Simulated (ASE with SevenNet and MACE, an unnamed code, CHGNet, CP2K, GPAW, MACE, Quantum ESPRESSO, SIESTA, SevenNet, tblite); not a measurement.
# The unslipped end of a generalised stacking fault on (110) of a KCl-RbCl solid solution (80 atoms) in machine-learned potentials

How do the settings of machine-learned potentials change the result for the unslipped end of a generalised stacking fault on (110) of a KCl-RbCl solid solution (80 atoms)? A plane-wave run serves as the yardstick.

Program: ASE with SevenNet and MACE. Level of theory: the method is named at each step. Results are calculated unless marked as measured.

## Step 1: The starting structure

The cell holds 80 atoms: 13 Rb, 40 Cl and 27 K. Its edges and angles: a = 7.339 Å, b = 10.379 Å, c = 26.049 Å, α = 90.0°, β = 90.0°, γ = 90.0°. CsCl-type KCl lattice (a = 3.6697 Å, the value set for the mixture), cell with z along [110], 2 x 2 x 5 periods; the third cell vector is tilted by 0.000 of [001] and lengthened by 0.1 Å, so the stacking has no slip; displaced by a Gaussian of 0.01 Å; 13 of 40 K sites given to Rb at random (lattice constant by Vegard's rule between KCl and RbCl). Then every atom was moved at random, 0.03 Å r.m.s. a Cartesian component. The structure's axis is c.

The yardstick, on the same geometry:

| Quantity | Value |
| --- | --- |
| method | Kohn-Sham DFT, PBE, PAW, plane waves (unnamed code); cutoff 420 eV, Γ point, fermi-dirac smearing of 0.05 eV; PAW set soft_2 |
| r.m.s. force component | 0.1321 eV/Å |
| longest force | 0.5322 eV/Å |
| pressure | 5.497 GPa |
| gap (highest filled to lowest empty level) | 5.507 eV |
| SCF cycles | 7 |
| time | 34 s on 4 threads of Arm Neoverse V1, shared host |
| CPU time | 2.2 min |

## Step 2: SevenNet 0 potential

Method: machine-learned interatomic potential SevenNet 0, trained on PBE(+U) plane-wave data.

run.py

```python
import numpy as np
from ase.io import read
import mlip  # loads the published weights by name

atoms = read("structure.xyz")
atoms.calc = mlip.calc("7net-0")
energy = atoms.get_potential_energy()
forces = atoms.get_forces()
print(f"energy {energy:.6f} eV")
print("forces (eV/A)")
for i, (a, f) in enumerate(zip(atoms, forces)):
    print(f"{i:4d} {a.symbol:2s} {f[0]:10.5f} {f[1]:10.5f} {f[2]:10.5f}")
stress = -atoms.get_stress(voigt=False) * 160.21766
print("stress (GPa, compression positive)")
for row in stress:
    print(" ".join(f"{x:10.4f}" for x in row))
```

structure.xyz

```xyz
80
Lattice="7.33940 0.00000 0.00000 0.00000 10.37948 0.00000 0.00000 0.00000 26.04870" Properties=species:S:1:pos:R:3 pbc="T T T"
Rb 0.06539 0.01495 25.92497
Cl 1.83698 0.02439 2.56111
K 3.64687 0.02429 25.89814
Cl 5.53552 10.36869 2.61112
K 7.32112 5.20323 25.90726
Cl 1.79133 5.16109 2.55303
K 3.57267 5.19317 25.93018
Cl 5.51827 5.15891 2.57543
K 7.33089 2.57619 2.55355
Cl 1.87720 2.57037 5.18812
Rb 3.68276 2.58792 2.62701
Cl 5.50374 2.54619 5.15165
K 7.30674 10.36796 5.17327
Cl 1.82964 0.05387 7.74402
Rb 3.69091 0.01505 5.20609
Cl 5.47637 10.37242 7.77788
K 0.01945 7.74548 2.66504
Cl 1.81210 7.80402 5.21886
K 3.67374 7.85758 2.59002
Cl 5.53405 7.82685 5.19776
K 7.33147 5.24787 5.18083
Cl 1.85885 5.21226 7.79638
K 3.66838 5.23261 5.15374
Cl 5.55306 5.20230 7.85316
K 7.32237 2.53623 7.86983
Cl 1.86157 2.64832 10.35097
K 3.73854 2.61532 7.80836
Cl 5.47218 2.63525 10.40385
Rb 7.30571 10.33163 10.36738
Cl 1.86340 0.07131 12.97408
Rb 3.61282 0.02066 10.38223
Cl 5.50477 10.35623 12.96157
K 7.30652 7.81139 7.77111
Cl 1.75081 7.79727 10.38067
Rb 3.69509 7.71766 7.80237
Cl 5.52716 7.80506 10.35149
K 0.04316 5.21745 10.40072
Cl 1.79074 5.21133 12.93214
K 3.71352 5.16763 10.39604
Cl 5.46917 5.15009 12.92510
Rb 7.29580 2.58636 12.97850
Cl 1.87023 2.56954 15.58103
K 3.65341 2.64210 12.93683
Cl 5.50088 2.63172 15.53727
K 0.04851 10.28741 15.56618
Cl 1.84028 0.01899 18.17861
K 3.62713 0.04432 15.55811
Cl 5.51270 10.37657 18.16558
K 7.30094 7.77247 12.98163
Cl 1.87045 7.78679 15.54925
K 3.67748 7.79302 12.99023
Cl 5.52576 7.78523 15.60421
K 7.30072 5.14729 15.53284
Cl 1.82068 5.16649 18.10932
Rb 3.69025 5.18372 15.53388
Cl 5.55541 5.20697 18.15516
[... 20 atom lines left out ...]
K 7.31063 7.79893 23.32791
Cl 1.84006 7.80537 25.92653
Rb 3.71175 7.76053 23.31489
Cl 5.51204 7.77298 25.86454
```

Run with:

```bash
$ OMP_NUM_THREADS=1 python run.py > output.txt
```

Output:

```text
energy -259.652466 eV
forces (eV/A)
   0 Rb   -0.20705   -0.04969    0.13331
   1 Cl   -0.07237   -0.20646   -0.06717
   2 K     0.12295   -0.01505    0.10459
   3 Cl    0.07043   -0.17281   -0.29395
   4 K    -0.04214   -0.00096    0.16553
   5 Cl    0.03229    0.22054   -0.00702
   6 K     0.16392    0.02894    0.16071
   7 Cl   -0.00885    0.27952   -0.08117
   8 K     0.03439    0.05051   -0.02738
   9 Cl   -0.33355    0.29601    0.17120
  10 Rb   -0.03421    0.02104   -0.32852
  11 Cl    0.32312    0.36717    0.29233
  12 K     0.14088    0.11168    0.01265
  13 Cl   -0.16667   -0.04429    0.01390
  14 Rb   -0.14641   -0.09067   -0.06485
  15 Cl    0.20488    0.14139   -0.03300
  16 K    -0.02450    0.05824   -0.28723
  17 Cl   -0.04265   -0.14529   -0.20221
  18 K     0.01459   -0.12706   -0.15196
  19 Cl    0.03536   -0.29201   -0.14706
  20 K     0.02656   -0.24035    0.07848
  21 Cl   -0.12672   -0.22447   -0.08209
  22 K    -0.00080   -0.09394    0.03099
  23 Cl    0.07987   -0.20970   -0.21739
[...]
72 K    -0.09231   -0.10971    0.02530
  73 Cl    0.02708    0.05554    0.00053
  74 K     0.03774   -0.23464    0.01048
  75 Cl   -0.02413    0.08682    0.02663
  76 K     0.10534   -0.03959    0.02734
  77 Cl    0.01594   -0.19559    0.22779
  78 Rb   -0.18504    0.00929    0.05356
  79 Cl    0.00004   -0.04507    0.45806
stress (GPa, compression positive)
    5.5531     0.0017     0.0251
    0.0017     5.5287    -0.0081
    0.0251    -0.0081     5.3883
```

Banners, paths, timers and routine set-up lines are dropped from the logs unmarked, and long logs keep their key lines alone; longer cuts are marked.

Against the reference:

| Quantity | Value |
| --- | --- |
| r.m.s. force component | 0.1435 eV/Å |
| r.m.s. difference of force components | 15.98 meV/Å |
| longest difference of force vectors | 70.12 meV/Å |
| force difference over r.m.s. force | 12.09 % |
| slope of forces against the reference's | 1.083 |
| correlation of force components | 0.9967 |
| pressure | 5.49 GPa |
| pressure difference | -0.0074 GPa |

Length of the force difference by element (eV/Å):

| element | atoms | mean | most |
| --- | --- | --- | --- |
| Cl | 40 | 0.029 | 0.070 |
| K | 27 | 0.018 | 0.034 |
| Rb | 13 | 0.023 | 0.040 |

Local excerpt of 9 atoms (numbers count through the whole input) about K47, picked at random; x, y, z are measured from there.

| atom | x | y | z | distance (Å) | bonds | Fx | Fy | Fz (eV/Å) |
| --- | --- | --- | --- | --- | --- | --- | --- | --- |
| K47 | 0.00 | 0.00 | 0.00 | 0.00 | 8 | 0.179 | -0.075 | 0.035 |
| Cl42 | -1.76 | 2.53 | 0.02 | 3.08 | 8 | -0.036 | -0.039 | -0.074 |
| Cl30 | -1.76 | 0.03 | -2.58 | 3.13 | 8 | -0.025 | -0.276 | 0.218 |
| Cl50 | -1.76 | -2.64 | -0.01 | 3.17 | 8 | -0.001 | 0.092 | -0.154 |
| Cl46 | -1.79 | -0.03 | 2.62 | 3.17 | 8 | 0.191 | -0.115 | -0.045 |
| Cl44 | 1.87 | 2.59 | -0.02 | 3.19 | 8 | -0.030 | -0.303 | 0.112 |
| Cl32 | 1.88 | -0.07 | -2.60 | 3.21 | 8 | -0.101 | -0.099 | 0.305 |
| Cl48 | 1.89 | -0.05 | 2.61 | 3.22 | 8 | -0.194 | 0.049 | -0.049 |
| Cl52 | 1.90 | -2.64 | 0.05 | 3.25 | 8 | -0.151 | 0.095 | -0.341 |

Atoms are counted from 1 here, from 0 in the log.

Forces lie 12 % from the reference's.

## Step 3: MACE MPA-0 medium potential

Method: machine-learned interatomic potential MACE MPA-0 medium, trained on PBE(+U) plane-wave data.

Edit run.py of step 2 so:

```diff
@@ -5,3 +5,3 @@
 atoms = read("structure.xyz")
-atoms.calc = mlip.calc("7net-0")
+atoms.calc = mlip.calc("mace-mpa-0-medium")
 energy = atoms.get_potential_energy()
```

structure.xyz is that of step 2.

Output:

```text
energy -261.360869 eV
forces (eV/A)
   0 Rb   -0.20286   -0.04571    0.11590
   1 Cl   -0.06350   -0.21783   -0.06625
   2 K     0.12382   -0.01300    0.08955
   3 Cl    0.06562   -0.18156   -0.26865
   4 K    -0.04639   -0.01279    0.14480
   5 Cl    0.02884    0.24004   -0.00789
   6 K     0.17025    0.01997    0.13075
   7 Cl   -0.00796    0.28908   -0.06289
   8 K     0.02900    0.03621   -0.00738
   9 Cl   -0.31627    0.28918    0.14876
  10 Rb   -0.03263    0.00764   -0.30194
  11 Cl    0.30461    0.35428    0.27983
  12 K     0.13132    0.12160    0.02311
  13 Cl   -0.17166   -0.05907    0.02972
  14 Rb   -0.13273   -0.05491   -0.05925
  15 Cl    0.20465    0.12657   -0.02452
  16 K    -0.02804    0.07237   -0.27681
  17 Cl   -0.04581   -0.14964   -0.21484
  18 K     0.01342   -0.11841   -0.15412
  19 Cl    0.04003   -0.28706   -0.15242
  20 K     0.03131   -0.24169    0.07577
  21 Cl   -0.11282   -0.19313   -0.07910
  22 K    -0.00365   -0.11557    0.04675
  23 Cl    0.06848   -0.18993   -0.21203
[...]
72 K    -0.09708   -0.09903    0.00894
  73 Cl    0.02665    0.05854   -0.00544
  74 K     0.03586   -0.23039    0.00126
  75 Cl   -0.02521    0.08811    0.02934
  76 K     0.09314   -0.03132    0.00733
  77 Cl    0.01777   -0.19895    0.22816
  78 Rb   -0.17696    0.01640    0.04158
  79 Cl    0.00065   -0.05790    0.45150
stress (GPa, compression positive)
    4.8455     0.0030     0.0221
    0.0030     4.8017    -0.0074
    0.0221    -0.0074     4.6713
```

Numbers from this run, and their distance from the reference:

```
r.m.s. force component                  : 0.1396 eV/Å
r.m.s. difference of force components   : 12.84 meV/Å
longest difference of force vectors     : 62.46 meV/Å
force difference over r.m.s. force      : 9.718 %
slope of forces against the reference's : 1.053
correlation of force components         : 0.997
pressure                                : 4.773 GPa
pressure difference                     : -0.7246 GPa
```

Against the first run (12 %), the force difference from the reference is 9.7 %.

## Step 4: Side by side

Differences are against the plane-wave reference, forces as r.m.s. over components; share is that over the reference's r.m.s. force, slope the least-squares factor from reference forces to these. Total energies of different programs have different zeros and aren't compared.

| run | Δ force, r.m.s. (meV/Å) | share (%) | slope | Δ pressure (GPa) | cores | CPU time | memory (GiB) |
| --- | --- | --- | --- | --- | --- | --- | --- |
| reference | - | - | - | - | 4 | 2.2 min | 2.4 |
| SevenNet 0 potential | 16.0 | 12.1 | 1.083 | -0.0074 | 1 | - | - |
| MACE MPA-0 medium potential | 12.8 | 9.72 | 1.053 | -0.725 | 1 | - | - |

CPU time is summed over cores on a shared host, where runs went side by side, so it is rough. Memory under MPI is the largest rank's times the ranks.

## Step 5: Summary of results

```yaml
nearest_in_forces: MACE MPA-0 medium potential, 9.7 %
```

Machine-learned potentials differ by 9.7 % (MACE MPA-0 medium potential) to 12 % (SevenNet 0 potential); they were trained on other programs' data. Machine-learned potentials mimic data converged in k, so the reference's own k-point error enters their differences. The host structure and its lattice constant were typed by rule, without a check against the phase diagram. The reference's pressure of 5.5 GPa says that the cell would expand at this level of theory. The electronic-structure runs sample only Γ, in a cell whose shortest periodic width is 7 Å.

[Also dropped from logs without a mark: logging warnings of Python, and SIESTA's first energy breakdown and zero terms.]

[Logs are printed without paths, hosts, clocks, repeated set-up lines and the standing remarks that a program may print on its own settings, such as how far it seeks lower states.]

[Hosts, paths, dates, database ids (printed as entryN), source tags and the programs' standing remarks are cut or masked in the printed files.]

[This study's Quantum ESPRESSO runs used version 7.5.]
